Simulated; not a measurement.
# A ladder of settings on generalised stacking fault on (110) of a KCl-RbCl solid solution (80 atoms)

One fixed geometry of generalised stacking fault on (110) of a KCl-RbCl solid solution (80 atoms) is solved on a ladder of settings. A setting counts as converged where the r.m.s. difference of forces stays under 1 % of the r.m.s. force.

Main program and level: unnamed code; Kohn-Sham DFT, PBE, PAW (set soft_2), plane waves.

This is a report of a sequence of runs, with most program output left out.

## (1) Set-up

The cell holds 80 atoms: 13 Rb, 40 Cl and 27 K. Its edges and angles: a = 7.339 Å, b = 10.379 Å, c = 26.137 Å, α = 90.0°, β = 85.3°, γ = 90.0°. It derives from KCl and RbCl. CsCl-type KCl lattice (a = 3.6697 Å, the value set for the mixture), cell with z along [110], 2 x 2 x 5 periods; the third cell vector is tilted by 0.583 of [001] and lengthened by 0.1 Å, so the cell holds one fault; displaced by a Gaussian of 0.01 Å; 13 of 40 K sites given to Rb at random (lattice constant by Vegard's rule between KCl and RbCl).

Before any run, some limits are plain. The host structure and its lattice constant were typed by rule, without a check against the phase diagram.

## (2) Plane-wave single point

The first run fixes the reference, at a cutoff of 420 eV.

Contents of input.yaml:

```yaml
crystal:
  lattice:
    - [7.3394, 0.0, 0.0]
    - [0.0, 10.37948, 0.0]
    - [2.14068, 0.0, 26.0487]
  atoms:
    - { symbol: Rb, position: [0.70875, 0.00092, 0.99566] }
    - { symbol: Cl, position: [0.22043, 0.00062, 0.09925] }
    - { symbol: K, position: [0.21009, 0.99894, 0.99608] }
    - { symbol: Cl, position: [0.7223, 0.9991, 0.09992] }
    - { symbol: K, position: [0.7072, 0.49869, 0.99572] }
    - { symbol: Cl, position: [0.22253, 0.49817, 0.09923] }
    - { symbol: K, position: [0.20705, 0.49943, 0.99551] }
    - { symbol: Cl, position: [0.72401, 0.49891, 0.09929] }
[... 68 atom lines left out ...]
    - { symbol: K, position: [0.7397, 0.74971, 0.89558] }
    - { symbol: Cl, position: [0.95858, 0.74949, 0.99572] }
    - { symbol: Rb, position: [0.24018, 0.75033, 0.89632] }
    - { symbol: Cl, position: [0.46188, 0.75161, 0.99571] }
kpoints:
  mp_grid: { grid: [2, 1, 1] }
hamiltonian:
  xc: pbe
scf:
  occupations: { method: gaussian, width: 0.05 }
output:
  forces: true
  stress: true
  populations: true
  dos:
    method: { smearing: { sigma: 0.15 } }
    de: 0.1
    projected: { site_lists: { Cl: [Cl], K: [K], Rb: [Rb] } }
  eigenvalues: true
  write_density: true
  write_potential: true
  volumetric_format: npy
  elf: true
```

Run with:

```console
$ dft run input.yaml --threads 4 --pin off --max-ram 8192MiB --backend cpu --events-out ev --progress --plain --runs-dir out
```

It took 3.9 min on 4 threads of Arm Neoverse N1, shared host; peak memory 6.6 GiB.

Numbers from this run:

| Property | Result |
| --- | --- |
| free energy | -127320.2738 eV |
| free energy per atom | -1591.5034 eV/atom |
| SCF cycles | 7 |
| pressure | 5.433 GPa |
| r.m.s. force component | 0.2531 eV/Å |
| longest force | 1.484 eV/Å |
| Fermi energy | 6.421 eV |
| gap (highest filled to lowest empty level) | 5.515 eV |
| spilling of the projection | 0.004382 |

The r.m.s. force component of 0.25 eV/Å and the pressure of 5.4 GPa set the scale for the differences below.

## (3) Γ point alone

Dropping to Γ tests how far the cell itself samples the zone.

input.yaml, the sections that differ from step 2:

```yaml
kpoints:
  mp_grid: { grid: [1, 1, 1] }
output:
  forces: true
  stress: true
  populations: intrinsic
  dos:
    method: { smearing: { sigma: 0.15 } }
    de: 0.1
    projected: { site_lists: { Cl: [Cl], K: [K], Rb: [Rb] } }
  eigenvalues: true
# crystal, hamiltonian, scf: as in step 2
```

It took 2.1 min on 4 threads; peak memory 2.3 GiB.

Forces differ from the reference by 7.4 meV/Å r.m.s., 2.9 % of their size, over a tolerance of 1 %; the energy by +42 meV/atom, the pressure by +0.58 GPa and the gap by -0.029 eV. The setting is coarser than the default on purpose.

## (4) Support functions medium

With localised support functions most steps grow linearly with size, though the diagonalisation grows faster unless the density matrix is cut; this run measures error and cost at this size. The level medium gives here a grid of 30×48×108 points and a radius of 4.36 Å.

This step: Kohn-Sham DFT, PBE, PAW (set soft_2), localised support functions (medium).

input.yaml, the sections that differ from step 3:

```yaml
kpoints:
  mp_grid: { grid: [2, 1, 1] }
scf:
  occupations: { method: gaussian, width: 0.05 }
  eigensolver: { kind: { support_functions: { accuracy: medium } } }
  mixing: { beta: 0.2 }
  max_iter: 150
output:
  forces: true
  stress: true
  eigenvalues: true
# crystal, hamiltonian: as in step 3
```

The job ended after 8.8 min (4 threads; peak memory 2.4 GiB; 22 min of CPU time).

The program notes that the band table was not solved further than the SCF left it and it switched symmetry off.

Keys that differ from the reference: support_functions.accuracy = "medium", scf.max_iter = 150 and scf.mixing.beta = 0.2.

Forces differ from the reference by 0.28 meV/Å r.m.s., 0.11 % of their size, well within a tolerance of 1 %; the energy by -0.21 meV/atom. It took 8.8 min and 17 cycles; the reference's time can't be set against it, since the two runs asked for unlike analyses.

## (5) Dispersion D3(BJ)

Semilocal functionals miss long-range dispersion, so a term for it is added. Such a term doesn't depend on the density, so the levels stay.

This step: Kohn-Sham DFT, PBE+D3(BJ), PAW (set soft_2), plane waves.

input.yaml, the sections that differ from step 4:

```yaml
hamiltonian:
  xc: pbe
  dispersion: d3bj
scf:
  occupations: { method: gaussian, width: 0.05 }
output:
  forces: true
  stress: true
  populations: intrinsic
  dos:
    method: { smearing: { sigma: 0.1 } }
    de: 0.1
    projected: { site_lists: { Cl: [Cl], K: [K], Rb: [Rb] } }
  eigenvalues: true
# crystal, kpoints: as in step 4
```

Wall time 3.2 min (4 threads); peak memory 6.6 GiB; 9.4 min of CPU time.

Forces differ from the reference by 1.5 meV/Å r.m.s., 0.60 % of their size; the pressure by -1.6 GPa.

## (6) What each setting buys

Differences are against the plane-wave reference (Kohn-Sham DFT, PBE, PAW (set soft_2), plane waves), whose r.m.s. force component is 0.253 eV/Å. Energies are set beside the reference only for runs with its functional, potentials and electron count. Times are for 4 threads of Arm Neoverse N1, shared host. The reference's time includes the DOS, ELF and grids, which some other runs skip.

```csv
run,"Δ force, r.m.s. (meV/Å)",share of r.m.s. force (%),Δ energy (meV/atom),Δ pressure (GPa),Δ gap (eV),cycles,time,host memory (GiB)
reference,-,-,-,-,-,7,3.9 min,6.6
Γ point alone,7.36,2.91,41.9,0.584,-0.029,7,2.1 min,2.3
support functions medium,0.284,0.112,-0.214,0.0097,0,17,8.8 min,2.4
dispersion D3(BJ),1.52,0.599,-,-1.61,0,7,3.2 min,6.6
```

## (7) The reference in detail

The comparisons rest on this run, so its electronic structure is set out here.

Neighbours are counted within 3.62 Å (Cl-K), 3.77 Å (Cl-Rb).

Length of the force by element and coordination:

```csv
element,coordination,atoms,mean length of the force (eV/Å),spread,least,most
Cl,all,40,0.352,0.280,0.123,1.48
Cl,7,8,0.825,0.306,0.539,1.48
Cl,8,32,0.234,0.0669,0.123,0.360
K,all,27,0.220,0.328,0.0072,0.936
K,7,6,0.830,0.0664,0.756,0.936
K,8,21,0.0453,0.0208,0.0072,0.0887
Rb,all,13,0.232,0.427,0.0237,1.34
Rb,7,2,1.23,0.113,1.12,1.34
Rb,8,11,0.0513,0.0174,0.0237,0.0768
```

Löwdin charges by element and coordination (they lack the spilled electrons, 0.035 e an atom on average):

```csv
element,coordination,atoms,mean charge (e),spread,least,most
Cl,all,40,-0.699,7.0e-4,-0.701,-0.698
Cl,7,8,-0.699,0.0011,-0.701,-0.698
Cl,8,32,-0.699,6.0e-4,-0.701,-0.698
K,all,27,0.756,0.0066,0.742,0.767
K,7,6,0.762,0.0044,0.754,0.767
K,8,21,0.754,0.0062,0.742,0.763
Rb,all,13,0.797,0.0056,0.787,0.806
Rb,7,2,0.804,0.0018,0.802,0.806
Rb,8,11,0.796,0.0051,0.787,0.804
```

Density of states as counts of states in windows of 1 eV (from the Fermi level), total and the larger projections:

```csv
from (eV),to (eV),total,Cl p,K s,Rb p,K p
-14,-13,78.5,0.4,0.0,0.1,73.0
-13,-12,0.0,0.0,0.0,0.0,0.0
-12,-11,50.4,1.2,0.1,48.1,0.2
-11,-10,27.6,0.5,0.0,26.6,0.1
-10,-6,0.0,0.0,0.0,0.0,0.0
-6,-5,0.2,0.2,0.0,0.0,0.0
-5,-4,74.4,68.9,2.4,0.6,0.6
-4,-3,138.4,133.2,0.9,1.2,0.7
-3,-2,26.9,26.5,0.0,0.1,0.0
-2,2,0.0,0.0,0.0,0.0,0.0
2,3,1.0,0.0,0.6,0.0,0.0
3,4,16.0,0.2,4.0,0.0,0.0
4,5,61.1,1.5,12.2,0.1,0.1
```

Between -26 and -14 eV lie 164 more states.

The stored curve holds about 560 of the 640 electrons; the rest, give or take the few that broadening carries across the Fermi level, lie in deeper levels below its range.

The levels nearest the highest filled one (over half full), pooled over k-points and spins:

```csv
level less the highest filled one (eV),occupation
-0.104,2
-0.0853,2
-0.0321,2
-0.031,2
-0.015,2
0,2
5.52,0
5.96,0
6.09,0
6.18,0
6.26,0
6.29,0
```

Electrostatic potential energy in the ca plane at fractional y = 0.000, with atoms of Rb and Cl and K within 0.2 Å of it. With pseudopotentials it is smooth inside the atoms' cores, unlike the true potential.

Ten even steps from '0' (-55 eV) to '9' (10 eV), each cell a mean:
```
11479999999985114899999999998889999745799999
12479999999971000689999999975457999989999988
44689999999972000589999999862125899999999864
87899999999985102799999999852125899999999732
99999975689998667899999999974336899999999731
99999841248999989999876899987678999999999852
99999830037999999999622479999999999878999976
89999952248999999999510269999999998423799998
66899986679999999999621269999999996201499999
01589999999998778999865689999999997311599999
00179999999985114899999999998789999644799999
00179999999972000689999999975457999988999988
11489999999972000589999999862125899999999865
77899999999985102799999999862125899999999732
99999975689998767899999999974336899999999731
99999841248999989999876899997778999999999852
99999830038999999999622479999999999877999976
99999852248999999999510269999999997423799998
77899986679999999999621269999999996201489999
33689999999998778999864689999999997311489999
```
Columns run along c (16.0 Å, from fractional 0.19 to 0.80 of the cell; values clipped at the 3rd and 97th percentile), rows up along a (7.3 Å). Atoms in or near the plane, at fractional coordinates: K at (0.20, 0.94), Cl at (0.30, 0.16), Rb at (0.20, 0.44), Cl at (0.30, 0.66), Rb at (0.40, 0.88), Cl at (0.50, 0.10), Rb at (0.40, 0.38), Cl at (0.50, 0.61), K at (0.60, 0.83), Cl at (0.70, 0.05), K at (0.60, 0.33), Cl at (0.70, 0.55), K at (0.80, 0.77), K at (0.80, 0.27).

ELF in the ca plane at fractional y = 0.000, with atoms of Rb and Cl and K within 0.2 Å of it. It is the smooth field of the valence electrons, not physical close to the nuclei.

Ten even steps from '0' (0.00) to '9' (0.87), each cell a mean:
```
99983158998303786205999998300100179956996100
52796013443018999711689985015762049999984012
51697100000049989950145541169997216999951258
97995012321049978960000000389899501466511699
99972158875118999940122100399789710011003996
46521599999403899611577751179999600111004981
00002899899820243104899994038997203676402895
00003897379950000028998998202442038999841599
44202798689940000038984699500000169999972158
99841499999720121028985799510000389856995002
98983158997303786205999998300100279956996100
62796013443017999711689985015762049999995000
51697100000049989950145641169997116999961035
98995012221039978960000000399899501466520489
99972158875117999940122100399789710011001799
46521599998502798611578751179999500111002897
00002899799820133105899995038997203676411699
00003897379950000028998998202542037999851279
44202798689950000048984699500000169999983025
99840499999720110028996799610000389956996100
```
Columns run along c (16.0 Å, from fractional 0.39 to 1.00 of the cell), rows up along a (7.3 Å). Atoms in or near the plane, at fractional coordinates: Rb at (0.00, 0.71), K at (0.00, 0.21), Rb at (0.40, 0.88), Cl at (0.50, 0.10), Rb at (0.40, 0.38), Cl at (0.50, 0.61), K at (0.60, 0.83), Cl at (0.70, 0.05), K at (0.60, 0.33), Cl at (0.70, 0.55), K at (0.80, 0.77), Cl at (0.90, 0.99), K at (0.80, 0.27), Cl at (0.90, 0.49).

Forces differ by site in this geometry: Cl atoms with 7 neighbours bear 0.83 eV/Å on average, against 0.23 eV/Å for those with 8. Mean Löwdin charges: Cl -0.70, K +0.76, Rb +0.80 e (they miss 0.44 % of the electrons, so they add up to more than the cell's charge).

## (8) Local order

These statistics describe the geometry on which the runs were made.

Density 3.00 g/cm³, 24.80 Å³ an atom.

Pair distribution functions g(r), in bins of 0.2 Å:

```csv
r (Å),total,Cl-Cl,Cl-K,Cl-Rb,K-K,K-Rb,Rb-Rb
2.60,0.07,0.00,0.20,0.00,0.00,0.00,0.00
2.80,0.20,0.00,0.39,0.41,0.00,0.00,0.00
3.00,0.00,0.00,0.00,0.00,0.00,0.00,0.00
3.20,7.42,0.00,14.78,15.02,0.00,0.00,0.00
3.40,0.00,0.00,0.00,0.00,0.00,0.00,0.00
3.60,4.05,8.05,0.00,0.00,7.90,8.50,7.60
3.80,0.05,0.14,0.00,0.00,0.00,0.16,0.00
4.00,0.24,0.48,0.00,0.00,0.67,0.28,0.57
4.20,0.08,0.05,0.16,0.00,0.12,0.00,0.00
4.40,0.24,0.37,0.08,0.16,0.35,0.48,0.00
4.60,0.00,0.00,0.00,0.00,0.00,0.00,0.00
4.80,0.09,0.00,0.19,0.13,0.00,0.00,0.00
5.00,0.00,0.00,0.00,0.00,0.00,0.00,0.00
5.20,3.96,7.90,0.00,0.00,7.66,8.21,8.02
5.40,0.06,0.10,0.00,0.00,0.22,0.07,0.00
5.60,0.11,0.25,0.00,0.00,0.21,0.14,0.31
5.80,0.31,0.15,0.49,0.40,0.20,0.21,0.00
6.00,4.81,0.00,9.27,10.33,0.00,0.00,0.00
6.20,0.95,0.00,2.12,1.46,0.00,0.00,0.00
6.40,1.85,3.71,0.00,0.00,3.11,4.89,1.39
6.60,0.00,0.00,0.00,0.00,0.00,0.00,0.00
6.80,0.26,0.02,0.57,0.40,0.00,0.00,0.00
7.00,0.18,0.14,0.25,0.12,0.23,0.09,0.20
7.20,0.14,0.02,0.27,0.24,0.00,0.00,0.00
7.40,1.03,2.04,0.01,0.00,2.37,1.33,3.65
7.60,0.18,0.29,0.06,0.05,0.38,0.31,0.00
7.80,0.25,0.38,0.13,0.15,0.47,0.22,0.46
```

Bonds by pair of elements; cutoffs follow the first minimum of g(r), held within bounds set by covalent radii, and pairs that aren't listed don't count as bonded:

```csv
pair A-B,cutoff (Å),bonds,mean length (Å),spread (Å),shortest (Å),B about A,A about B
Cl-K,3.62,210,3.17,0.079,2.69,5.25,7.78
Cl-Rb,3.77,102,3.17,0.065,2.70,2.55,7.85
```

How many atoms have how many bonded neighbours:

```csv
element,mean,7,8
Cl,7.8,8,32
K,7.78,6,21
Rb,7.85,2,11
```

Bond angles (no mean is given where the spread exceeds 20°):

```csv
angle,count,mean (°),spread (°)
Cl-K-Cl,714,-,-
K-Cl-Rb,502,-,-
K-Cl-K,463,-,-
Cl-Rb-Cl,350,-,-
Rb-Cl-Rb,99,-,-
```

Bond length by coordination (bonds to H left out):

```csv
element,coordination,atoms,mean bond length (Å)
Cl,7,8,3.11
Cl,8,32,3.18
K,7,6,3.11
K,8,21,3.18
Rb,7,2,3.11
Rb,8,11,3.18
```

First main peaks of g(r), for some of the pairs, lie near 3.67 Å (Cl-Cl), 3.18 Å (Cl-K), 3.18 Å (Cl-Rb), 3.67 Å (K-K), 3.67 Å (K-Rb) and 3.68 Å (Rb-Rb). Counting bonds as in the table, 80 % of Cl atoms have 8, 78 % of K atoms have 8 and 85 % of Rb atoms have 8 bonded neighbours.

A closer look about K5, which has 7 bonded neighbours where the commonest count for K is 8: 12 atoms, nearest first, numbered in the order of the input, with positions taken from that point.

```csv
atom,x,y,z,distance (Å),bonds,Löwdin charge (e),Fx,Fy,Fz (eV/Å)
K5,0.00,0.00,0.00,0.00,7,0.77,-0.06,0.03,-0.79
Cl8,0.35,0.00,2.70,2.72,7,-0.70,0.15,0.16,0.66
Cl72,-1.80,0.01,-2.58,3.15,8,-0.70,0.05,-0.10,0.24
Cl76,-1.82,-2.59,0.01,3.17,7,-0.70,-0.29,0.15,-1.45
Cl80,-1.80,2.63,0.00,3.18,7,-0.70,-0.14,-0.18,-0.62
Cl74,1.86,-2.59,0.00,3.19,7,-0.70,-0.03,0.14,-0.77
Cl78,1.84,2.60,0.00,3.19,7,-0.70,-0.07,-0.12,-0.52
Cl70,1.86,0.03,-2.61,3.21,8,-0.70,-0.12,-0.17,0.29
K73,0.01,-2.60,-2.59,3.66,8,0.75,0.04,0.03,-0.01
K7,3.67,0.01,-0.01,3.67,7,0.76,-0.08,0.02,-0.76
K7,-3.67,0.01,-0.01,3.67,7,0.76,-0.08,0.02,-0.76
K77,0.02,2.61,-2.61,3.69,8,0.75,0.00,0.01,0.03
```

The column of bonds counts only the pairs Cl-K within 3.62 Å, Cl-Rb within 3.77 Å; other neighbours, such as metal atoms beside each other in a compound, aren't counted, and periodic images can show an atom twice.

## (9) Results

| Item | Value |
| --- | --- |
| free energy per atom | -1591.5034 eV/atom |
| density | 3 g/cm³ |
| pressure | 5.433 GPa |
| r.m.s. force component | 0.2531 eV/Å |
| gap (highest filled to lowest empty level) | 5.515 eV |
| wall time of the 4 DFT runs | 18 min |

**Reading.** No finished run tests a higher cutoff or a denser k-mesh on its own, so convergence there is open. Of the numerical variants, support functions medium (0.11 %) stays within 1 % of the reference; Γ point alone (2.9 %) lies over 1 %. The change to dispersion D3(BJ) moves the forces by 1.5 meV/Å r.m.s. (0.60 %). At 80 atoms the run with support functions medium takes roughly 2.3 times the time of plane waves (whose run also made extra analyses, so the like-for-like ratio is larger), in 17 SCF cycles against 7. Differences between support functions and plane waves include what basis error the plane-wave run still has.

Between filled and empty levels lie 5.52 eV on the run's k-points; the mesh holds the band edges only if they fold onto it, so the gap at this level can be narrower or closed, while semilocal functionals tend to narrow gaps against experiment. Forces differ by site in this geometry: Cl atoms with 7 neighbours bear 0.83 eV/Å on average, against 0.23 eV/Å for those with 8. Counting bonds as in the table, 80 % of Cl atoms have 8, 78 % of K atoms have 8 and 85 % of Rb atoms have 8 bonded neighbours.

Caveats: The geometry was built by rule, was displaced at random and isn't relaxed at this level: its force components are 0.25 eV/Å r.m.s. The pressure of 5.4 GPa shows the cell to be compressed for this functional.

[Logs are printed without paths, hosts, clocks, repeated set-up lines and the standing remarks that a program may print on its own settings, such as how far it seeks lower states.]

[Hosts, paths, dates, database ids (printed as entryN), source tags and the programs' standing remarks are cut or masked in the printed files.]
